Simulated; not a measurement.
# Thickness series of a HfB2/SiC/ZrB2 junction, part 4 of 6

How fast does the current through HfB2/SiC/ZrB2 fall with each added layer? The lower electrode is HfB2 AlB2(0001), the upper one ZrB2 AlB2(0001); the barrier is SiC zinc blende(111) (whole bilayers). In the first transport cell, after relaxation, the nearest pair of electrode and barrier is B–Si at 2.93 Å, along the normal, too long for a bond, at the lower face and B–Si at 2.77 Å, at a slant, too long for a bond, at the upper one. A gap without bonds adds to the barrier. All share a net of side 3.15 Å, which strains the lower electrode by +0.0 %, the upper one by -0.9 % and the barrier by +1.7 %, against typed lattice constants near PBE's. The first steps treat the bulk electrodes alone.

PBE DFT, plane waves, PAW files (the session's first sound run).

So far, transmission at the Fermi level (a spin, zone mean): step 5 (T(E) of the junction) 0.0684.

## Step 6: Conductance, atomic planes in the barrier 4, gap between the electrodes 7.69 Å

Level of this step: PBE DFT, plane waves, PAW files; ballistic transmission by layer matching between semi-infinite leads.

System of this step: HfB2/SiC/ZrB2. The cell holds 50 atoms: 32 B, 7 Hf, 2 C, 2 Si and 7 Zr. Its edges and angles: a = 3.150 Å, b = 3.150 Å, c = 70.863 Å, α = 90.0°, β = 90.0°, γ = 120.0°. Regions: left electrode, 23 atoms (16 B and 7 Hf); barrier, 4 atoms (2 C and 2 Si); right electrode, 23 atoms (16 B and 7 Zr). Vacuum lies along c.

The conductance needs T(E) within ten thermal energies of the Fermi level, on steps under 1.5 kT, and a finer mesh (30×30), since the current can rest on few wavevectors.

input.yaml reads:

```yaml
crystal:
  lattice:
    - [3.15, 0.0, 0.0]
    - [-1.575, 2.7279800219, 0.0]
    - [0.0, 0.0, 70.8626143423]
  atoms:
    - { symbol: B, position: [0.33333333, 0.66666667, 0.0987826947] }
    - { symbol: B, position: [0.66666667, 0.33333333, 0.0987826947] }
    - { symbol: Hf, position: [0.0, 0.0, 0.1233745099] }
    - { symbol: B, position: [0.33333333, 0.66666667, 0.147966325] }
    - { symbol: B, position: [0.66666667, 0.33333333, 0.147966325] }
    - { symbol: Hf, position: [0.0, 0.0, 0.1725581401] }
    - { symbol: B, position: [0.33333333, 0.66666667, 0.1971499552] }
    - { symbol: B, position: [0.66666667, 0.33333333, 0.1971499552] }
    - { symbol: Hf, position: [0.0, 0.0, 0.2217417704] }
    - { symbol: B, position: [0.33333333, 0.66666667, 0.2463335855] }
    - { symbol: B, position: [0.66666667, 0.33333333, 0.2463335855] }
    - { symbol: Hf, position: [0.0, 0.0, 0.2709254006] }
    - { symbol: B, position: [0.33333333, 0.66666667, 0.2955172157] }
    - { symbol: B, position: [0.66666667, 0.33333333, 0.2955172157] }
    - { symbol: Hf, position: [0.0, 0.0, 0.3201090309] }
    - { symbol: B, position: [0.33333333, 0.66666667, 0.344700846] }
    - { symbol: B, position: [0.66666667, 0.33333333, 0.344700846] }
    - { symbol: Hf, position: [0.0, 0.0, 0.3692926611] }
    - { symbol: B, position: [0.33333333, 0.66666667, 0.3938844762] }
    - { symbol: B, position: [0.66666667, 0.33333333, 0.3938844762] }
    - { symbol: Hf, position: [0.0, 0.0, 0.4184762914] }
    - { symbol: B, position: [0.33333333, 0.66666667, 0.4417669673] }
    - { symbol: B, position: [0.66666667, 0.33333333, 0.4417651742] }
    - { symbol: C, position: [0.0, 0.0, 0.4781562777] }
    - { symbol: Si, position: [0.33333333, 0.66666667, 0.4830935643] }
    - { symbol: C, position: [0.33333333, 0.66666667, 0.5113532245] }
    - { symbol: Si, position: [0.66666667, 0.33333333, 0.5204616054] }
    - { symbol: B, position: [0.0, 0.0, 0.5498863425] }
    - { symbol: B, position: [0.33333333, 0.66666667, 0.5506130841] }
    - { symbol: Zr, position: [0.66666667, 0.33333333, 0.5750213915] }
    - { symbol: B, position: [0.0, 0.0, 0.6001133848] }
    - { symbol: B, position: [0.33333333, 0.66666667, 0.6001133848] }
    - { symbol: Zr, position: [0.66666667, 0.33333333, 0.6252053782] }
    - { symbol: B, position: [0.0, 0.0, 0.6502973716] }
    - { symbol: B, position: [0.33333333, 0.66666667, 0.6502973716] }
    - { symbol: Zr, position: [0.66666667, 0.33333333, 0.6753893649] }
    - { symbol: B, position: [0.0, 0.0, 0.7004813583] }
    - { symbol: B, position: [0.33333333, 0.66666667, 0.7004813583] }
    - { symbol: Zr, position: [0.66666667, 0.33333333, 0.7255733517] }
    - { symbol: B, position: [0.0, 0.0, 0.7506653451] }
    - { symbol: B, position: [0.33333333, 0.66666667, 0.7506653451] }
    - { symbol: Zr, position: [0.66666667, 0.33333333, 0.7757573384] }
    - { symbol: B, position: [0.0, 0.0, 0.8008493318] }
    - { symbol: B, position: [0.33333333, 0.66666667, 0.8008493318] }
    - { symbol: Zr, position: [0.66666667, 0.33333333, 0.8259413252] }
    - { symbol: B, position: [0.0, 0.0, 0.8510333185] }
    - { symbol: B, position: [0.33333333, 0.66666667, 0.8510333185] }
    - { symbol: Zr, position: [0.66666667, 0.33333333, 0.8761253119] }
    - { symbol: B, position: [0.0, 0.0, 0.9012173053] }
    - { symbol: B, position: [0.33333333, 0.66666667, 0.9012173053] }
kpoints:
  mp_grid: { grid: [12, 12, 1] }
scf:
  occupations: { method: fermi_dirac, width: 0.1 }
  max_iter: 150
hamiltonian:
  xc: pbe
output:
  transmission:
    kmesh: [30, 30]
    e_range: [-0.26, 0.27]
    de: 0.0375
    leads: [[9, 12], [38, 41]]
```

Started as:

```sh
$ dft run input.yaml --threads 4 --pin off --max-ram 10240MiB --backend cpu --events-out ev --progress --plain --runs-dir out
```

Numbers of over 12 decimals in the logs are rounded to 6 here.

Output:

```text
[...]
Crystal: 50 atoms, lattice volume = 608.932 Å³
Basis set: ecut = 420 eV, 11769 PW (Γ)
Bands: 239, of which v1, the nominal top of the filled ones, is band 189 counted from 1 (188 counted from 0)
Symmetry: 6 space group operations
[...]
k-points: 19 of 144 (time reversal used)
[...]
SCF iter   1: F=—  HF=-146134.102882 eV  |F-HF|=—  |Δ(HF+E_count)|=         —  Δρ=5.40e-3  dr2=1.87e1  ethr=1.77e-3  ⟨swp⟩=7.1  Hψ=20582  notcnv=0  defer=330
[...]
SCF iter  11: F=-146133.963698 eV  HF=-146133.963698 eV  |F-HF|=5.76e-8  |Δ(HF+E_count)|=   9.66e-9  Δρ=1.07e-6  dr2=5.90e-8  ethr=2.65e-11  ⟨swp⟩=3.5  Hψ=9001  notcnv=0
SCF 1 converged in 11 iterations: F = -146133.963698 eV  dr2 = 5.90e-8
[...]
transmission: 451 of 4459 steps passed
transmission: 892 of 4459 steps passed
[...]
transmission: 4459 of 4459 steps passed
SCF converged after 11 iterations
Free energy (F): -146133.963698 eV
[...]
Internal energy: -146133.638205 eV  (E = F + TS)
E sigma→0 (E₀):  -146133.800952 eV
Entropy (-TS):   -0.325493 eV (-6.510 meV/atom)
Fermi energy:    12.383001 eV
[...]
--- Band table (eV; the first three rows and the last of 19) ---
  k-point 0: bands = [... 185 lower, 12.8593, 13.0187, 13.0187, 13.1757, 13.1762, 13.1762, 13.2782, 13.2782, ... 46 higher]
  k-point 1: bands = [... 185 lower, 12.7885, 12.8807, 13.1027, 13.2036, 13.3315, 13.4198, 13.4898, 13.4919, ... 46 higher]
  k-point 2: bands = [... 185 lower, 11.8496, 12.0820, 12.6323, 12.7364, 12.8555, 13.3765, 13.7181, 13.7988, ... 46 higher]
  k-point 18: bands = [... 185 lower, 11.9358, 12.3710, 12.4335, 12.5854, 12.6752, 12.6752, 12.7456, 12.7456, ... 46 higher]
--- Transmission ---
  basis      : 73 plane waves across, 49 finite elements along
  points     : 91, standing for a mesh of 30 x 30
  filling    : by the input's occupations and mesh, since the crystals that have channels conduct as metals do. If one of these is a semiconductor, that mesh has misplaced its level
[...]
filled         : 123.8 meV under the level at which it is neutral
    channels       : 3.344444e-1 a spin
    conductance    : 2.8046e14 S/m² at 300 K; may be off by some 0.0 % by where its bands' edges are placed, 21.8 % from the k-mesh, 9.4 % from the distance to neutral
    slowest decay  : 0.0284 /Å at (0.4333, 0.1333)
[...]
filled         : 98.4 meV under the level at which it is neutral
    channels       : 3.344444e-1 a spin
[...]
slowest decay  : 0.0270 /Å at (0.4000, 0.1333)
  junction   : crystal 0 to crystal 1, 20.77 to 49.83 Å
    transmission   : 1.220748e-1 a spin
    conductance    : 1.0937e14 S/m² at 300 K (1.2984e14 on every other point, 1.0929e14 on every other energy)
    error estimate : 0.1 % from the energy spacing and 0.0 % from band edges of the leads and from resonances (wavevectors taken as independent; lower de), 25.0 % from the k-mesh, 56.2 % from the steps of its leads' Hamiltonians or their offsets (lay more layers), 8.5 % from the distance to neutral
    resistance     : 5.5520e-3 Ω µm² beyond half of each lead's own
```

It took 7.2 min on 4 threads of Arm Neoverse N1, shared host; peak memory 4.2 GiB.

Numbers from this step:

| Item | Value |
| --- | --- |
| free energy | -146133.9637 eV |
| Fermi energy | 12.38 eV |
| transmission at the Fermi level (a spin, zone mean) | 0.1221 |
| channels of the lower lead | 0.3344 |
| channels of the upper lead | 0.3344 |
| potential step in the lower lead | 67.9 meV |
| ballistic conductance of the lower lead | 2.80e14 S/m² |
| potential step in the upper lead | 56.9 meV |
| ballistic conductance of the upper lead | 2.76e14 S/m² |
| junction conductance | 1.09e14 S/m² |
| error estimates by source, in the log's order | 0.1, 0, 25, 56.2, 8.5 % |
| resistance-area product beyond the leads | 0.005552 Ω um² |

One spin. Table of transmission, zone mean by energy, zero at the Fermi level:

```tsv
energy (eV)	transmission, zone mean
-0.260	0.0997
-0.223	0.102
-0.185	0.114
-0.147	0.100
-0.110	0.112
-0.072	0.115
-0.035	0.124
0.003	0.122
0.040	0.121
0.077	0.114
0.115	0.110
0.152	0.104
0.190	0.118
0.228	0.113
0.265	0.109
```

One spin. Open channels, zone mean against energy, zero at the Fermi level:

```tsv
energy (eV)	lower lead	upper lead
-0.260	0.194	0.201
-0.223	0.188	0.221
-0.185	0.208	0.208
-0.147	0.201	0.201
-0.110	0.228	0.201
-0.072	0.268	0.214
-0.035	0.308	0.308
0.003	0.334	0.334
0.040	0.321	0.321
0.077	0.348	0.321
0.115	0.328	0.321
0.152	0.328	0.361
0.190	0.421	0.381
0.228	0.428	0.401
0.265	0.401	0.401
```

Transmission over k1 and k2. At 0.0025 eV from the Fermi level.

Ten even steps from '0' (0.000) to '9' (0.949), each cell a mean:
```
000000020200000000000400022000
000000000400000000000500002200
000000000650000000000500000040
000000000081000000000300000002
010000000028000000000200000000
000100000001100000000100000000
110563200000700000027701124342
000023560000776000086200000000
000000000719999883800000000000
000000000019999999500000000000
000000000002999999900000000000
000000000000799999990000000000
000000000000659999992500000000
000000000047201189910207400000
012221010683000001400000366201
012121010320000000400000002301
000000000200000000080000000002
110000000200000000037000000000
014000000500000000007400000000
001310000500000000000600000000
000031000500000000000101000000
000001100200000000000200100000
```
Columns: k1 (b1) from -0.5 to 0.467; rows upwards: k2 (b2) from -0.5 to 0.467.

G = 1.1e14 S/m² (1/G = 0.00914 Ω µm²). The largest error estimate is 56 %, from the leads' potential steps. In the worse lead the potential repeats within 68 meV, which the program flags as too much for a lead, so G carries that doubt. By hand, Landauer's formula with T at one energy: G = (e²/h) ΣT / A = 3.874e-5 S × 0.244 / 8.593 Å² = 1.1e14 S/m², with T summed over both spins. The printed value averages T over the Fermi window and is 0.99 times this.

## Step 7: Conductance, 52 atoms

System of this step: HfB2/SiC/ZrB2. The cell holds 52 atoms: 32 B, 7 Hf, 3 C, 3 Si and 7 Zr. Its edges and angles: a = 3.150 Å, b = 3.150 Å, c = 73.373 Å, α = 90.0°, β = 90.0°, γ = 120.0°. Regions: left electrode, 23 atoms (16 B and 7 Hf); barrier, 6 atoms (3 C and 3 Si); right electrode, 23 atoms (16 B and 7 Zr). Vacuum lies along c.

Barrier layers are added or taken out in the middle, and the relaxed faces stay.

input.yaml reads:

```yaml
crystal:
  lattice:
    - [3.15, 0.0, 0.0]
    - [-1.575, 2.7279800219, 0.0]
    - [0.0, 0.0, 73.3731102412]
  atoms:
    - { symbol: B, position: [0.33333333, 0.66666667, 0.0954027978] }
    - { symbol: B, position: [0.66666667, 0.33333333, 0.0954027978] }
    - { symbol: Hf, position: [0.0, 0.0, 0.1191531923] }
    - { symbol: B, position: [0.33333333, 0.66666667, 0.1429035867] }
    - { symbol: B, position: [0.66666667, 0.33333333, 0.1429035867] }
    - { symbol: Hf, position: [0.0, 0.0, 0.1666539812] }
    - { symbol: B, position: [0.33333333, 0.66666667, 0.1904043756] }
    - { symbol: B, position: [0.66666667, 0.33333333, 0.1904043756] }
    - { symbol: Hf, position: [0.0, 0.0, 0.2141547701] }
    - { symbol: B, position: [0.33333333, 0.66666667, 0.2379051646] }
    - { symbol: B, position: [0.66666667, 0.33333333, 0.2379051646] }
    - { symbol: Hf, position: [0.0, 0.0, 0.261655559] }
    - { symbol: B, position: [0.33333333, 0.66666667, 0.2854059535] }
    - { symbol: B, position: [0.66666667, 0.33333333, 0.2854059535] }
    - { symbol: Hf, position: [0.0, 0.0, 0.309156348] }
    - { symbol: B, position: [0.33333333, 0.66666667, 0.3329067424] }
    - { symbol: B, position: [0.66666667, 0.33333333, 0.3329067424] }
    - { symbol: Hf, position: [0.0, 0.0, 0.3566571369] }
    - { symbol: B, position: [0.33333333, 0.66666667, 0.3804075314] }
    - { symbol: B, position: [0.66666667, 0.33333333, 0.3804075314] }
    - { symbol: Hf, position: [0.0, 0.0, 0.4041579258] }
    - { symbol: B, position: [0.33333333, 0.66666667, 0.4266517002] }
    - { symbol: B, position: [0.66666667, 0.33333333, 0.4266499684] }
    - { symbol: C, position: [0.0, 0.0, 0.461795933] }
    - { symbol: Si, position: [0.33333333, 0.66666667, 0.466564288] }
    - { symbol: C, position: [0.33333333, 0.66666667, 0.4938570305] }
    - { symbol: Si, position: [0.66666667, 0.33333333, 0.5015901769] }
    - { symbol: C, position: [0.66666667, 0.33333333, 0.5280725066] }
    - { symbol: Si, position: [0.0, 0.0, 0.5368692399] }
    - { symbol: B, position: [0.33333333, 0.66666667, 0.5652871956] }
    - { symbol: B, position: [0.66666667, 0.33333333, 0.5659890714] }
    - { symbol: Zr, position: [0.0, 0.0, 0.5895622369] }
    - { symbol: B, position: [0.33333333, 0.66666667, 0.6137956958] }
    - { symbol: B, position: [0.66666667, 0.33333333, 0.6137956958] }
    - { symbol: Zr, position: [0.0, 0.0, 0.6380291546] }
    - { symbol: B, position: [0.33333333, 0.66666667, 0.6622626135] }
    - { symbol: B, position: [0.66666667, 0.33333333, 0.6622626135] }
    - { symbol: Zr, position: [0.0, 0.0, 0.6864960724] }
    - { symbol: B, position: [0.33333333, 0.66666667, 0.7107295312] }
    - { symbol: B, position: [0.66666667, 0.33333333, 0.7107295312] }
    - { symbol: Zr, position: [0.0, 0.0, 0.7349629901] }
    - { symbol: B, position: [0.33333333, 0.66666667, 0.759196449] }
    - { symbol: B, position: [0.66666667, 0.33333333, 0.759196449] }
    - { symbol: Zr, position: [0.0, 0.0, 0.7834299079] }
    - { symbol: B, position: [0.33333333, 0.66666667, 0.8076633667] }
    - { symbol: B, position: [0.66666667, 0.33333333, 0.8076633667] }
    - { symbol: Zr, position: [0.0, 0.0, 0.8318968256] }
    - { symbol: B, position: [0.33333333, 0.66666667, 0.8561302845] }
    - { symbol: B, position: [0.66666667, 0.33333333, 0.8561302845] }
    - { symbol: Zr, position: [0.0, 0.0, 0.8803637433] }
    - { symbol: B, position: [0.33333333, 0.66666667, 0.9045972022] }
    - { symbol: B, position: [0.66666667, 0.33333333, 0.9045972022] }
kpoints:
  mp_grid: { grid: [12, 12, 1] }
scf:
  occupations: { method: fermi_dirac, width: 0.1 }
  max_iter: 150
hamiltonian:
  xc: pbe
output:
  transmission:
    kmesh: [30, 30]
    e_range: [-0.26, 0.27]
    de: 0.0375
    leads: [[9, 12], [40, 43]]
```

Output:

```text
[...]
Crystal: 52 atoms, lattice volume = 630.505 Å³
Basis set: ecut = 420 eV, 12185 PW (Γ)
Bands: 245, of which v1, the nominal top of the filled ones, is band 193 counted from 1 (192 counted from 0)
Symmetry: 6 space group operations
[...]
k-points: 19 of 144 (time reversal used)
[...]
SCF iter   1: F=—  HF=-147021.055189 eV  |F-HF|=—  |Δ(HF+E_count)|=         —  Δρ=5.63e-3  dr2=1.39e1  ethr=1.77e-3  ⟨swp⟩=7.1  Hψ=21168  notcnv=0  defer=358
[...]
SCF iter  11: F=-147020.897244 eV  HF=-147020.897244 eV  |F-HF|=3.21e-8  |Δ(HF+E_count)|=   1.22e-9  Δρ=9.90e-7  dr2=3.78e-8  ethr=2.59e-11  ⟨swp⟩=17.5  Hψ=20217  notcnv=0
SCF 1 converged in 11 iterations: F = -147020.897244 eV  dr2 = 3.78e-8
[...]
transmission: 478 of 4732 steps passed
transmission: 948 of 4732 steps passed
[...]
transmission: 4732 of 4732 steps passed
SCF converged after 11 iterations
Free energy (F): -147020.897244 eV
[...]
Internal energy: -147020.563227 eV  (E = F + TS)
E sigma→0 (E₀):  -147020.730236 eV
Entropy (-TS):   -0.334017 eV (-6.423 meV/atom)
Fermi energy:    12.308882 eV
[...]
--- Band table (eV; the first three rows and the last of 19) ---
  k-point 0: bands = [... 189 lower, 12.7813, 12.9415, 12.9415, 13.0971, 13.0971, 13.1145, 13.1991, 13.1991, ... 48 higher]
  k-point 1: bands = [... 189 lower, 12.7128, 12.8267, 12.9569, 13.1279, 13.2548, 13.3427, 13.4117, 13.4138, ... 48 higher]
  k-point 2: bands = [... 189 lower, 11.7711, 12.1361, 12.4257, 12.6613, 12.7804, 13.2852, 13.6030, 13.7182, ... 48 higher]
  k-point 18: bands = [... 189 lower, 11.8204, 11.8553, 12.3707, 12.3825, 12.6007, 12.6007, 12.6712, 12.6712, ... 48 higher]
--- Transmission ---
  basis      : 73 plane waves across, 52 finite elements along
  points     : 91, standing for a mesh of 30 x 30
[...]
filled         : 120.5 meV under the level at which it is neutral
    channels       : 3.344444e-1 a spin
[...]
slowest decay  : 0.0269 /Å at (0.4333, 0.1333)
[...]
filled         : 95.5 meV under the level at which it is neutral
    channels       : 3.077778e-1 a spin
[...]
slowest decay  : 0.0085 /Å at (0.1000, 0.0667)
  junction   : crystal 0 to crystal 1, 20.77 to 52.34 Å
    transmission   : 5.149821e-2 a spin
[...]
resistance     : 1.5967e-2 Ω µm² beyond half of each lead's own
```

The job ended after 7.7 min (4 threads; peak memory 4.4 GiB).

This step gave:

```
free energy                                         : -147020.8972 eV
Fermi energy                                        : 12.31 eV
transmission at the Fermi level (a spin, zone mean) : 0.05150
channels of the upper lead                          : 0.3078
potential step in the lower lead                    : 68.9 meV
ballistic conductance of the lower lead             : 2.82e14 S/m²
potential step in the upper lead                    : 57.6 meV
ballistic conductance of the upper lead             : 2.78e14 S/m²
junction conductance                                : 5.12e13 S/m²
error estimates by source, in the log's order       : 0.8, 0, 22.6, 92.6, 16.1 %
resistance-area product beyond the leads            : 0.01597 Ω um²
```

One spin. Table of transmission, zone mean by energy, zero at the Fermi level:

```tsv
energy (eV)	transmission, zone mean
-0.260	0.0558
-0.223	0.0601
-0.185	0.0656
-0.147	0.0603
-0.110	0.0620
-0.072	0.0656
-0.035	0.0602
0.003	0.0515
0.040	0.0552
0.077	0.0498
0.115	0.0479
0.152	0.0431
0.190	0.0440
0.228	0.0444
0.265	0.0437
```

One spin. Table of open channels, zone mean by energy, zero at the Fermi level:

```tsv
energy (eV)	lower lead	upper lead
-0.260	0.194	0.201
-0.223	0.194	0.221
-0.185	0.208	0.208
-0.147	0.201	0.201
-0.110	0.228	0.214
-0.072	0.268	0.214
-0.035	0.308	0.308
0.003	0.334	0.308
0.040	0.321	0.321
0.077	0.348	0.321
0.115	0.328	0.321
0.152	0.328	0.348
0.190	0.421	0.381
0.228	0.414	0.401
0.265	0.401	0.401
```

Transmission over k1 and k2. At 0.0025 eV from the Fermi level.

Values, 12 rows by 16 columns, each cell a mean:
```
0.000 0.000 0.000 0.009 0.021 0.020 0.000 0.000 0.000 0.000 0.022 0.082 0.000 0.066 0.033 0.006
0.025 0.000 0.000 0.000 0.012 0.081 0.000 0.000 0.000 0.000 0.030 0.086 0.000 0.000 0.003 0.088
0.022 0.002 0.000 0.000 0.000 0.042 0.075 0.000 0.000 0.000 0.000 0.024 0.000 0.000 0.000 0.000
0.046 0.025 0.067 0.034 0.000 0.000 0.115 0.000 0.000 0.000 0.055 0.069 0.020 0.095 0.036 0.094
0.000 0.000 0.000 0.058 0.085 0.113 0.425 0.534 0.299 0.169 0.122 0.006 0.000 0.000 0.000 0.000
0.000 0.000 0.000 0.000 0.000 0.041 0.437 0.516 0.517 0.478 0.052 0.000 0.000 0.000 0.000 0.000
0.000 0.000 0.000 0.000 0.000 0.000 0.190 0.491 0.515 0.528 0.350 0.058 0.000 0.000 0.000 0.000
0.039 0.025 0.035 0.009 0.006 0.098 0.133 0.051 0.192 0.319 0.090 0.058 0.096 0.071 0.012 0.000
0.059 0.017 0.045 0.038 0.023 0.040 0.000 0.000 0.000 0.087 0.070 0.000 0.000 0.004 0.043 0.026
0.084 0.008 0.000 0.000 0.028 0.072 0.000 0.000 0.000 0.000 0.098 0.024 0.000 0.000 0.000 0.009
0.014 0.029 0.006 0.000 0.005 0.044 0.000 0.000 0.000 0.000 0.010 0.052 0.000 0.000 0.000 0.000
0.000 0.005 0.074 0.039 0.026 0.091 0.000 0.000 0.000 0.000 0.016 0.033 0.020 0.029 0.000 0.000
```
Columns: k1 (b1) from -0.5 to 0.467; rows upwards: k2 (b2) from -0.5 to 0.467.

G = 5.1e13 S/m² (1/G = 0.0195 Ω µm²), 0.47 times the step before of this kind. The largest error estimate is 93 %, from the leads' potential steps. In the worse lead the potential repeats within 69 meV, which the program flags as too much for a lead, so G carries that doubt.

(Continued in part 5 of 6.)

[Logs are printed without paths, hosts, clocks, repeated set-up lines and the standing remarks that a program may print on its own settings, such as how far it seeks lower states.]

[Hosts, paths, dates, database ids (printed as entryN), source tags and the programs' standing remarks are cut or masked in the printed files.]
